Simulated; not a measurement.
# SnPt (model cell, started as CsCl type): a soft mode frozen in, part 2 of 2

Aim: this structure of SnPt (model cell, started as CsCl type) is to be tested for unstable modes, and one is followed downhill.

DFT PBE, scalar-relativistic, plane waves, PAW.

So far, highest frequency on the path or at a solved wavevector (cm⁻¹): step 2 (response at finite wavevector) 156. Also lowest frequency on the path (cm⁻¹): step 2 -45.0.

The structure was built from a prototype and need not be the compound's stable phase.

## 4. The mode frozen in, largest atomic shift 0.22 Å

The atoms are moved along the unstable eigenvector, the largest shift by 0.22 Å, with the cell fixed.

input.yaml

```yaml
crystal:
  lattice:
    - [-3.3808514485, 0.0, 0.0]
    - [0.0, -3.3808514485, -3.3808514485]
    - [0.0, -3.3808514485, 3.3808514485]
  atoms:
    - { symbol: Pt, position: [0.0, 0.5460131107, 0.5] }
    - { symbol: Pt, position: [0.0, 0.9539868893, 1.0] }
    - { symbol: Sn, position: [0.5, 0.0236066521, 0.5] }
    - { symbol: Sn, position: [0.5, 0.4763933479, 0.0] }
kpoints:
  mp_grid: { grid: [12, 8, 8] }
hamiltonian:
  xc: pbe
scf:
  occupations: { method: methfessel_paxton, width: 0.15 }
output:
  forces: true
  stress: true
  eigenvalues: true
```

On the command line:

```bash
$ dft run input.yaml --threads 4 --pin off --max-ram 7168MiB --backend cpu --events-out ev --progress --plain --runs-dir out
```

Numbers of over 12 decimals in the logs are rounded to 6 here.

The program printed:

```text
[...]
Crystal: 4 atoms, lattice volume = 77.287 Å³
Basis set: ecut = 420 eV, 1507 PW (Γ), exchange–correlation on 48×64×64 points (8 copies of the dense FFT grid, shifted against one another)
Bands: 39, of which v1, the nominal top of the filled ones, is band 32 counted from 1 (31 counted from 0)
Symmetry: 8 space group operations
[...]
k-points: 175 of 768
[...]
k-point 0: bands = [... 28 lower, 14.9293, 15.1563, 15.2871, 17.0199, 17.2278, 19.1411, 19.4998, 19.7883, ... 3 higher]
  k-point 1: bands = [... 28 lower, 14.8329, 14.9917, 15.3813, 17.0041, 17.8324, 19.1154, 19.3331, 19.4060, ... 3 higher]
  k-point 2: bands = [... 28 lower, 14.6576, 14.7542, 15.6204, 16.9290, 18.3597, 18.5011, 19.7515, 20.0982, ... 3 higher]
  k-point 174: bands = [... 28 lower, 14.5035, 14.5035, 15.6712, 15.6712, 17.1083, 17.1083, 17.3729, 17.3729, ... 3 higher]
[key lines of the parts left out:]
SCF converged after 6 iterations
Free energy (F): -37095.325955 eV
Fermi energy:    17.088550 eV
P = ⅓ Tr σ = 0.7740 GPa (7.740 kbar)
```

It took 6.4 s on 4 threads of Intel Xeon Platinum 8259CL at 2.50GHz (Skylake/Cascade Lake), shared host; peak memory 0.68 GiB; 21 s of CPU time.

Numbers from this step:

- pressure: 0.7740 GPa
- energy from the undistorted cell: -7.974 meV/atom

The energy, extrapolated to zero smearing, is -7.97 meV/atom against the undistorted cell.

The run ends at a pressure of 0.77 GPa, with forces up to 0.011 eV/Å.

## 5. Energy along the mode, all amplitudes (two of the runs are shown above)

An imaginary frequency means negative curvature, so the energy should fall and then rise again as anharmonic terms take over.

This step gave:

```yaml
depth_at_the_lowest_point_sampled: 7.974 meV/atom
largest_atomic_shift_at_that_point: 0.22 Å
```

The energy from the parent by largest atomic shift:

| largest atomic shift (Å) | energy from the parent (meV/atom) |
| --- | --- |
| 0.000 | 0 |
| 0.040 | -0.732 |
| 0.080 | -2.52 |
| 0.140 | -5.78 |
| 0.220 | -7.97 |
| 0.320 | -1.87 |
| 0.450 | 32.3 |

Displacement at unit largest shift by atom:

| atom | x (Å) | y (Å) | z (Å) | size |
| --- | --- | --- | --- | --- |
| Pt1 | 0.000 | -0.707 | -0.707 | 1.000 |
| Pt2 | 0.000 | 0.707 | 0.707 | 1.000 |
| Sn3 | 0.000 | -0.363 | -0.363 | 0.513 |
| Sn4 | 0.000 | 0.363 | 0.363 | 0.513 |

The lowest of the steps tried is at 0.22 Å, 7.97 meV/atom below the parent; the bottom of the well need not coincide with a step.

## 6. Relaxing from the distorted cell

Starting from the lowest point found, all atoms and the cell are let go, so that strain and other modes of the same symmetry can join in.

input.yaml: that of step 4 with these lines changed.

```diff
@@ -20 +20,6 @@
   eigenvalues: true
+relax:
+  adjacent_minimum: "off"
+  f_tol: 0.002
+  max_steps: 120
+  cell: { stress_tol: 0.03 }
```

The program printed:

```text
[...]
Crystal: 4 atoms, lattice volume = 77.287 Å³
Basis set: ecut = 420 eV, 1507 PW (Γ), exchange–correlation on 48×64×64 points (8 copies of the dense FFT grid, shifted against one another)
Bands: 39, of which v1, the nominal top of the filled ones, is band 32 counted from 1 (31 counted from 0)
Symmetry: 8 space group operations
[...]
k-points: 175 of 768
[...]
SCF iter   1: F=—  HF=-37095.325723 eV  |F-HF|=—  |Δ(HF+E_count)|=         —  Δρ=3.19e-3  dr2=5.46e-3  ethr=1.77e-3  ⟨swp⟩=6.7  Hψ=27310  notcnv=0
[...]
SCF iter   6: F=-37095.325955 eV  HF=-37095.325955 eV  |F-HF|=6.54e-9  |Δ(HF+E_count)|=   5.61e-8  S|Δr|=    0.00e0  Δρ=4.86e-6  dr2=1.95e-8  ethr=1.56e-10  ⟨swp⟩=8.5  Hψ=29542  notcnv=0
SCF 1 converged in 6 iterations: F = -37095.325955 eV  dr2 = 1.95e-8
[...]
relax step   1: F+E_penalty+E_count = -37095.32595525 eV  Δ(F+E_penalty+E_count) = +0.000e0 eV  max|allowed force component| = 8.097e-3 eV/Å  Δτ_max = 0.0000 Å  P = +0.774 GPa  Ω = 77.287 Å³  (6 SCF iters, dr2 threshold 1.00e-7 eV, accepted)
Crystal: 4 atoms, lattice volume = 78.657 Å³
Basis set: ecut = 420 eV, 1515 PW (Γ), exchange–correlation on 48×64×64 points (8 copies of the dense FFT grid, shifted against one another)
[...]
SCF iter   5: F=-37095.336523 eV  HF=-37095.336523 eV  |F-HF|=2.17e-7  |Δ(HF+E_count)|=   2.38e-7  S|Δr|=    0.00e0  Δρ=1.68e-5  dr2=3.17e-7  ethr=6.25e-10  ⟨swp⟩=3.4  Hψ=28345  notcnv=0
SCF 2 converged in 5 iterations: F = -37095.336523 eV  dr2 = 3.17e-7
relax step   2: F+E_penalty+E_count = -37095.33652311 eV  Δ(F+E_penalty+E_count) = -1.057e-2 eV  max|allowed force component| = 2.227e-2 eV/Å  Δτ_max = 0.0110 Å  P = -1.389 GPa  Ω = 78.657 Å³  energy of the carried Pulay correction = -6.469e-4 eV  (5 SCF iters, dr2 threshold 4.00e-7 eV, accepted)
Crystal: 4 atoms, lattice volume = 77.733 Å³
[...]
SCF iter   5: F=-37095.341242 eV  HF=-37095.341242 eV  |F-HF|=6.17e-8  |Δ(HF+E_count)|=   2.65e-7  S|Δr|=    0.00e0  Δρ=1.47e-5  dr2=1.85e-7  ethr=6.25e-10  ⟨swp⟩=6.4  Hψ=28485  notcnv=0
SCF 3 converged in 5 iterations: F = -37095.341242 eV  dr2 = 1.85e-7
relax step   3: F+E_penalty+E_count = -37095.34124238 eV  Δ(F+E_penalty+E_count) = -4.719e-3 eV  max|allowed force component| = 3.460e-2 eV/Å  Δτ_max = 0.0198 Å  P = -0.110 GPa  Ω = 77.733 Å³  energy of the carried Pulay correction = -2.119e-4 eV  (5 SCF iters, dr2 threshold 4.00e-7 eV, accepted)
[... from here on, the SCF cycles and remarks between the steps are left out ...]
relax step   4: F+E_penalty+E_count = -37095.34188605 eV  Δ(F+E_penalty+E_count) = -6.437e-4 eV  max|allowed force component| = 4.751e-3 eV/Å  Δτ_max = 0.0116 Å  P = +0.019 GPa  Ω = 77.662 Å³  energy of the carried Pulay correction = -1.780e-4 eV  (5 SCF iters, dr2 threshold 7.48e-8 eV, accepted)
relax step   5: F+E_penalty+E_count = -37095.34189882 eV  Δ(F+E_penalty+E_count) = -1.277e-5 eV  max|allowed force component| = 3.399e-3 eV/Å  Δτ_max = 0.0003 Å  P = -0.002 GPa  Ω = 77.670 Å³  energy of the carried Pulay correction = -1.816e-4 eV  (4 SCF iters, dr2 threshold 1.38e-8 eV, accepted)
relax step   6: F+E_penalty+E_count = -37095.34191510 eV  Δ(F+E_penalty+E_count) = -1.628e-5 eV  max|allowed force component| = 1.176e-3 eV/Å  Δτ_max = 0.0011 Å  P = -0.009 GPa  Ω = 77.665 Å³  energy of the carried Pulay correction = -1.797e-4 eV  (4 SCF iters, dr2 threshold 3.16e-9 eV, accepted)
relax step   7: F+E_penalty+E_count = -37095.34193308 eV  Δ(F+E_penalty+E_count) = -1.799e-5 eV  max|allowed force component| = 1.393e-3 eV/Å  Δτ_max = 0.0015 Å  P = -0.008 GPa  Ω = 77.658 Å³  energy of the carried Pulay correction = -1.760e-4 eV  (5 SCF iters, dr2 threshold 4.54e-9 eV, accepted)
relax step   8: F+E_penalty+E_count = -37095.34199006 eV  Δ(F+E_penalty+E_count) = -5.698e-5 eV  max|allowed force component| = 5.734e-4 eV/Å  Δτ_max = 0.0028 Å  P = -0.008 GPa  Ω = 77.698 Å³  energy of the carried Pulay correction = -1.950e-4 eV  (6 SCF iters, dr2 threshold 3.49e-9 eV, accepted)
relax step   9: F+E_penalty+E_count = -37095.34202194 eV  Δ(F+E_penalty+E_count) = -3.188e-5 eV  max|allowed force component| = 1.357e-3 eV/Å  Δτ_max = 0.0057 Å  P = +0.049 GPa  Ω = 77.750 Å³  energy of the carried Pulay correction = -2.196e-4 eV  (8 SCF iters, accepted)
relax step  10: F+E_penalty+E_count = -37095.34193261 eV  Δ(F+E_penalty+E_count) = +8.933e-5 eV  max|allowed force component| = 9.784e-3 eV/Å  Δτ_max = 0.0030 Å  P = -0.111 GPa  Ω = 77.852 Å³  energy of the carried Pulay correction = -2.680e-4 eV  (5 SCF iters, dr2 threshold 9.28e-9 eV, rejected (line search))
relax step  11: F+E_penalty+E_count = -37095.34201714 eV  Δ(F+E_penalty+E_count) = +4.805e-6 eV  max|allowed force component| = 7.381e-4 eV/Å  Δτ_max = 0.0011 Å  P = +0.000 GPa  Ω = 77.785 Å³  energy of the carried Pulay correction = -2.365e-4 eV  (7 SCF iters, accepted)
relax step  12: F+E_penalty+E_count = -37095.34202527 eV  Δ(F+E_penalty+E_count) = -8.130e-6 eV  max|allowed force component| = 2.464e-4 eV/Å  Δτ_max = 0.0010 Å  P = +0.006 GPa  Ω = 77.771 Å³  energy of the carried Pulay correction = -2.298e-4 eV  (7 SCF iters, accepted)
Basis set: ecut = 420 eV, 1521 PW (Γ), exchange–correlation on 48×72×64 points (8 copies of the dense FFT grid, shifted against one another)
[...]
SCF iter   5: F=-37095.342336 eV  HF=-37095.342336 eV  |F-HF|=7.28e-12  |Δ(HF+E_count)|=  7.28e-12  S|Δr|=    0.00e0  Δρ=7.77e-8  dr2=2.94e-12  ethr=1.00e-12  ⟨swp⟩=6.3  Hψ=29452  notcnv=0
SCF 13 converged in 5 iterations: F = -37095.342336 eV  dr2 = 2.94e-12
relax step  13: F+E_penalty+E_count = -37095.34233566 eV  Δ(F+E_penalty+E_count) = -3.104e-4 eV  max|allowed force component| = 9.127e-5 eV/Å  Δτ_max = 0.0000 Å  P = +0.003 GPa  Ω = 77.771 Å³  stress off target by 1.22e-2 GPa  SCF on the basis re-selected at this cell (its energy is not comparable with the rows above)  (5 SCF iters)
basis re-selected at this cell: Δ(F+E_penalty+E_count) = -3.104e-4 eV, ΔP = -0.002 GPa vs the last step (what re-selecting the basis moved, of the pressure what is left beyond the Pulay correction that the steps carried, after the strain that the cell walked since its last selection, with what the two solves' SCF thresholds leave and, on support functions, any second-order correction that the steps lacked; it is no measure of the basis error at this ecutwfc). The dense FFT grid was sized anew with the basis: this SCF ran on 24×36×32 points, the steps before it on 24×32×32, so part of this shift can come from that change (see relax.cell in the input reference). [rest of the remark cut]
SCF converged after 5 iterations
[...]
Free energy (F): -37095.342336 eV
[...]
Internal energy: -37095.342287 eV  (E = F + TS)
E sigma→0 (E₀):  -37095.342323 eV
Entropy (-TS):   -0.000049 eV (-0.012 meV/atom)
Fermi energy:    16.941077 eV
[...]
--- Forces (eV/Å), atoms counted from 1 ---
  atom   1  Pt    -0.00000000     0.00009127     0.00009127
  atom   2  Pt     0.00000000    -0.00009127    -0.00009127
  atom   3  Sn     0.00000000    -0.00002171    -0.00002171
  atom   4  Sn     0.00000000     0.00002171     0.00002171
  max |Σ_I F_I| component: 0.00e0 eV/Å
--- Stress (GPa, compression-positive) ---
       -0.002239       0.000000       0.000000
        0.000000       0.006236       0.005988
        0.000000       0.005988       0.006236
  P = ⅓ Tr σ = 0.0034 GPa (0.034 kbar)
--- Band table (eV; the first three rows and the last of 175) ---
  k-point 0: bands = [... 28 lower, 14.8406, 14.9803, 15.0018, 16.5822, 17.0295, 19.1706, 19.3958, 19.6428, ... 3 higher]
  k-point 1: bands = [... 28 lower, 14.7613, 14.7987, 15.0995, 16.5681, 17.6477, 18.7113, 19.0369, 19.8933, ... 3 higher]
  k-point 2: bands = [... 28 lower, 14.6224, 14.7302, 15.3125, 16.5051, 17.9670, 18.1722, 19.6640, 20.5589, ... 3 higher]
  k-point 174: bands = [... 28 lower, 14.3833, 14.3833, 15.6058, 15.6058, 16.9195, 16.9195, 17.3908, 17.3908, ... 3 higher]
--- Relaxed structure (12 steps of the walk, 11 accepted, 1 SCFs on fresh bases) ---
  F+E_penalty+E_count = -37095.34233566 eV   max|allowed force component| = 9.127e-5 eV/Å   (the final SCF, on the basis selected at the relaxed cell)
  cell:  # Å, volume = 77.7711 Å³
    - [-3.302946, 0, 0]
    - [0, -3.479774, -3.479774]
    - [0, -3.383265, 3.383265]
  atoms:
    - { symbol: Pt, position: [0, 0.549520, 0.5] }
    - { symbol: Pt, position: [0, 0.950480, 1.000000] }
    - { symbol: Sn, position: [0.500000, 0.024766, 0.500000] }
    - { symbol: Sn, position: [0.500000, 0.475234, 0.0] }
```

Run time: 94 s. Hardware: 4 threads; peak memory 0.75 GiB; 5.2 min of CPU time.

Relaxation path:

| step | energy less that of the first step (eV) | largest force component (eV/Å) | pressure (GPa) | volume (Å³) |
| --- | --- | --- | --- | --- |
| 1 | 0.0000 | 0.0081 | 0.77 | 77.29 |
| 2 | -0.0106 | 0.0223 | -1.39 | 78.66 |
| 3 | -0.0153 | 0.0346 | -0.11 | 77.73 |
| 4 | -0.0159 | 0.0048 | 0.02 | 77.66 |
| 5 | -0.0159 | 0.0034 | 0.00 | 77.67 |
| 6 | -0.0160 | 0.0012 | -0.01 | 77.67 |
| 7 | -0.0160 | 0.0014 | -0.01 | 77.66 |
| 8 | -0.0160 | 0.0006 | -0.01 | 77.70 |
| 9 | -0.0161 | 0.0014 | 0.05 | 77.75 |
| 10 | -0.0160 | 0.0098 | -0.11 | 77.85 |
| 11 | -0.0161 | 0.0007 | 0.00 | 77.79 |
| 12 | -0.0161 | 0.0002 | 0.01 | 77.77 |
| 13* | -0.0164 | 0.0001 | 0.00 | 77.77 |

Relaxation steps marked * repeat the geometry before them on a plane-wave basis chosen anew for their cell, so energy and pressure can jump there. Relaxation step 10 was tried and not accepted.

Forces are held to the 8 operations that the run works with; a distortion that breaks them can't arise in this run.

| cell as run | before | after | change |
| --- | --- | --- | --- |
| a (Å) | 3.381 | 3.303 | -2.3 % |
| b (Å) | 4.781 | 4.921 | +2.9 % |
| c (Å) | 4.781 | 4.785 | +0.1 % |
| volume (Å³/atom) | 19.32 | 19.44 | +0.6 % |

The atoms that moved most (Å, as changes of fractional coordinates times the final cell):

| atom | dx | dy | dz | length |
| --- | --- | --- | --- | --- |
| Pt2 | 0.000 | 0.012 | 0.012 | 0.017 |
| Pt1 | 0.000 | -0.012 | -0.012 | 0.017 |
| Sn3 | 0.000 | -0.004 | -0.004 | 0.006 |
| Sn4 | 0.000 | 0.004 | 0.004 | 0.006 |

Final coordinates:

```xyz
4
Lattice="-3.3029 0.0000 0.0000 0.0000 -3.4798 -3.4798 0.0000 -3.3833 3.3833" Properties=species:S:1:pos:R:3 pbc="T T T"
Pt    0.0000   -3.6038   -0.2206
Pt    0.0000   -6.6907    0.0758
Sn   -1.6515   -1.7778    1.6055
Sn   -1.6515   -1.6537   -1.6537
```

Numbers from this step:

```
pressure        : 0.003411 GPa
volume per atom : 19.44 Å³
```

The distorted start has space group Pmma; the relaxation ends in Pmma.

## 7. Modes of the new phase, k-mesh 12×8×8

A relaxed structure may still be a saddle point, so its zone-centre modes are computed. No field response is asked, since the mesh shows no gap.

input.yaml, the sections that differ from step 6:

```yaml
crystal:
  lattice:
    - [-3.3029457759, 0.0, 0.0]
    - [0.0, -3.479774424, -3.479774424]
    - [0.0, -3.3832645023, 3.3832645023]
  atoms:
    - { symbol: Pt, position: [0.0, 0.5495197489, 0.5] }
    - { symbol: Pt, position: [0.0, 0.9504802511, 1.0] }
    - { symbol: Sn, position: [0.5, 0.02476587, 0.5] }
    - { symbol: Sn, position: [0.5, 0.47523413, 0.0] }
output:
  eigenvalues: true
phonons:
  method: dfpt
# kpoints, hamiltonian, scf: as in step 6
# relax: removed
```

The program printed:

```text
zone centre: on kpoints.mp_grid the ground state, and the responses unless they are solved on pairs of k-points, stand on 238 of the mesh's 768 k-points, reduced under 2 symmetry operations, with k and −k counted as one. Each operation leaves every solved displacement unchanged or reverses it
[...]
Crystal: 4 atoms, lattice volume = 77.771 Å³
Basis set: ecut = 420 eV, 1521 PW (Γ), exchange–correlation on 48×72×64 points (8 copies of the dense FFT grid, shifted against one another)
Bands: 39, of which v1, the nominal top of the filled ones, is band 32 counted from 1 (31 counted from 0)
Symmetry: 8 space group operations
k-points: 238 of 768 (irreducible under 2 space group operations, time reversal used)
[...]
SCF iter   1: F=—  HF=-37095.341779 eV  |F-HF|=—  |Δ(HF+E_count)|=         —  Δρ=2.97e-3  dr2=4.44e-3  ethr=1.77e-3  ⟨swp⟩=6.7  Hψ=37123  notcnv=0  defer=1
[...]
SCF iter  10: F=-37095.342336 eV  HF=-37095.342336 eV  |F-HF|=7.28e-12  |Δ(HF+E_count)|=  1.46e-11  S|Δr|=    0.00e0  Δρ=3.57e-8  dr2=9.07e-13  ethr=1.00e-12  ⟨swp⟩=9.4  Hψ=45398  notcnv=0
the search or the solves at the SCF's close seem to have found levels that the self-consistency loop had missed (the run counts 1). By its estimate they hold under 1e-12 electrons; where the run keeps them, the occupations were computed again with them
SCF 1 converged in 10 iterations: F = -37095.342336 eV  dr2 = 9.07e-13
[...]
DFPT response loops at Γ: preconditioner auto → Kerker (q_TF=auto, 2.641 Å⁻¹) (partly filled bands, converged f_vac=0.000); β = 1.00, the filter's whole step (`scf.mixing.beta` (0.50) is not read by the response loops under this deck's `scf.mixing.preconditioner`; to damp them name `kerker` or `kerker_dos`, under which they read `scf.mixing.beta`, and type it under 1.00, their step now; both keys bind the ground state too); Broyden in place of MSR1
SCF converged after 10 iterations
[...]
Free energy (F): -37095.342336 eV
[...]
Internal energy: -37095.342287 eV  (E = F + TS)
E sigma→0 (E₀):  -37095.342323 eV
Entropy (-TS):   -0.000049 eV (-0.012 meV/atom)
Fermi energy:    16.941077 eV
[...]
--- Band table (eV; the first three rows and the last of 238) ---
  k-point 0: bands = [... 28 lower, 14.8406, 14.9803, 15.0018, 16.5822, 17.0295, 19.1706, 19.3958, 19.6428, ... 3 higher]
  k-point 1: bands = [... 28 lower, 14.7613, 14.7987, 15.0995, 16.5681, 17.6477, 18.7113, 19.0369, 19.8933, ... 3 higher]
  k-point 2: bands = [... 28 lower, 14.6224, 14.7302, 15.3125, 16.5051, 17.9670, 18.1722, 19.6640, 20.5589, ... 3 higher]
  k-point 237: bands = [... 28 lower, 14.3833, 14.3833, 15.6058, 15.6058, 16.9195, 16.9195, 17.3908, 17.3908, ... 3 higher]
--- Phonons (Γ-DFPT): 4 representative perturbations + reference, on 238 of 768 k-points (Σ response iterations 12) ---
  k mesh reduced under 2 symmetry operations, with k and −k counted as one. Each operation leaves every solved displacement unchanged or reverses it
  ASR residual: 4.790e-5 → 0.000e0 eV/Å²; symmetrization residual: 4.796e-5 eV/Å²
  ASR residual per site (eV/Å²): 4.79e-5 4.79e-5 4.62e-5 4.62e-5
  Γ frequencies (cm⁻¹): 0.00 0.00 0.00 17.64 46.24 49.43 49.71 71.36 71.57 78.35 128.61 129.02
  non-analytic LO–TO correction: not included (Born effective charges unavailable; polar crystals: no LO–TO splitting at Γ)
```

Wall time 86 s (4 threads); peak memory 2.4 GiB.

This step gave:

* sum-rule residual before enforcement: 4.79e-5 eV/Å²
* point group: mmm
* highest optical mode at the zone centre (no LO-TO term): 129.0 cm⁻¹
* lowest optical zone-centre mode: 17.64 cm⁻¹

Patterns of degenerate modes are one choice out of their space. Modes at Γ, with each element's share of the kinetic energy:

| mode | frequency (cm⁻¹) | symmetry | Pt % | Sn % |
| --- | --- | --- | --- | --- |
| 1 | 0.0 | acoustic | 62 | 38 |
| 2 | 0.0 | acoustic | 62 | 38 |
| 3 | 0.0 | acoustic | 62 | 38 |
| 4 | 17.6 | B3g | 100 | 0 |
| 5 | 46.2 | B2g | 83 | 17 |
| 6 | 49.4 | B3g | 0 | 100 |
| 7 | 49.7 | Ag | 89 | 11 |
| 8 | 71.4 | B3u | 38 | 62 |
| 9 | 71.6 | B2u | 38 | 62 |
| 10 | 78.3 | B1u | 38 | 62 |
| 11 | 128.6 | Ag | 11 | 89 |
| 12 | 129.0 | B2g | 17 | 83 |

Displacements in mode 4 (17.6 cm⁻¹), the largest set to 1:
```
Pt1 -1.00  0.00  0.00
Pt2  1.00  0.00  0.00
Sn3 -0.04  0.00  0.00
Sn4  0.04  0.00  0.00
```

Displacements in mode 10 (78.3 cm⁻¹), the largest set to 1:
```
Pt1  0.00 -0.61 -0.61
Pt2  0.00 -0.61 -0.61
Sn3  0.00  1.00  1.00
Sn4  0.00  1.00  1.00
```

Before it was imposed, the acoustic sum rule was missed by 4.8e-5 eV/Å². Small misses are needed for a sound result but don't prove that mesh and cutoff are converged. The lowest optical mode is real, 17.6 cm⁻¹.

## 8. Outcome

- unstable mode of the parent: q = (0, -0.5, -0.5), 45i cm⁻¹
- depth at the lowest point sampled: 7.97 meV/atom
- largest atomic shift at that point: 0.22 Å
- space group reached (within 0.01 Å): Pmma
- energy gained over the parent (first relaxation, on the mesh of the frozen mode): 12.2 meV/atom
- volume per atom, phase reached: 19.4 Å³
- lowest optical zone-centre mode, phase reached: 17.6 cm⁻¹
- highest optical mode at the zone centre (no LO-TO term), phase reached: 129 cm⁻¹

What this shows: Along this mode the structure falls into Pmma, 12.2 meV/atom below the parent. At the parent's cell the well is 7.974 meV/atom deep on the steps tried, with its lowest point at a shift of 0.22 Å. Relaxing atoms and cell changes the gain by +4.18 meV/atom against the lowest step (energies at zero smearing). The new phase has no imaginary mode at the zone centre of its cell; other wavevectors were not checked. Of the 4 patterns followed to their end from this parent, this one ends 22.8 meV/atom above the lowest, Cmcm. Each path keeps the symmetry of its pattern, so a lower phase may lie along a pattern not tried. With no gap, or one that is small against the smearing, the frequencies hang on the k mesh and the smearing, most of all near Kohn anomalies. Spin-orbit coupling is left out, which can matter for the heavy elements here. The starting cell was built on a prototype and not taken from a measurement, so the phase need not exist.

[Logs are printed without paths, hosts, clocks, repeated set-up lines and the standing remarks that a program may print on its own settings, such as how far it seeks lower states.]

[Hosts, paths, dates, database ids (printed as entryN), source tags and the programs' standing remarks are cut or masked in the printed files.]
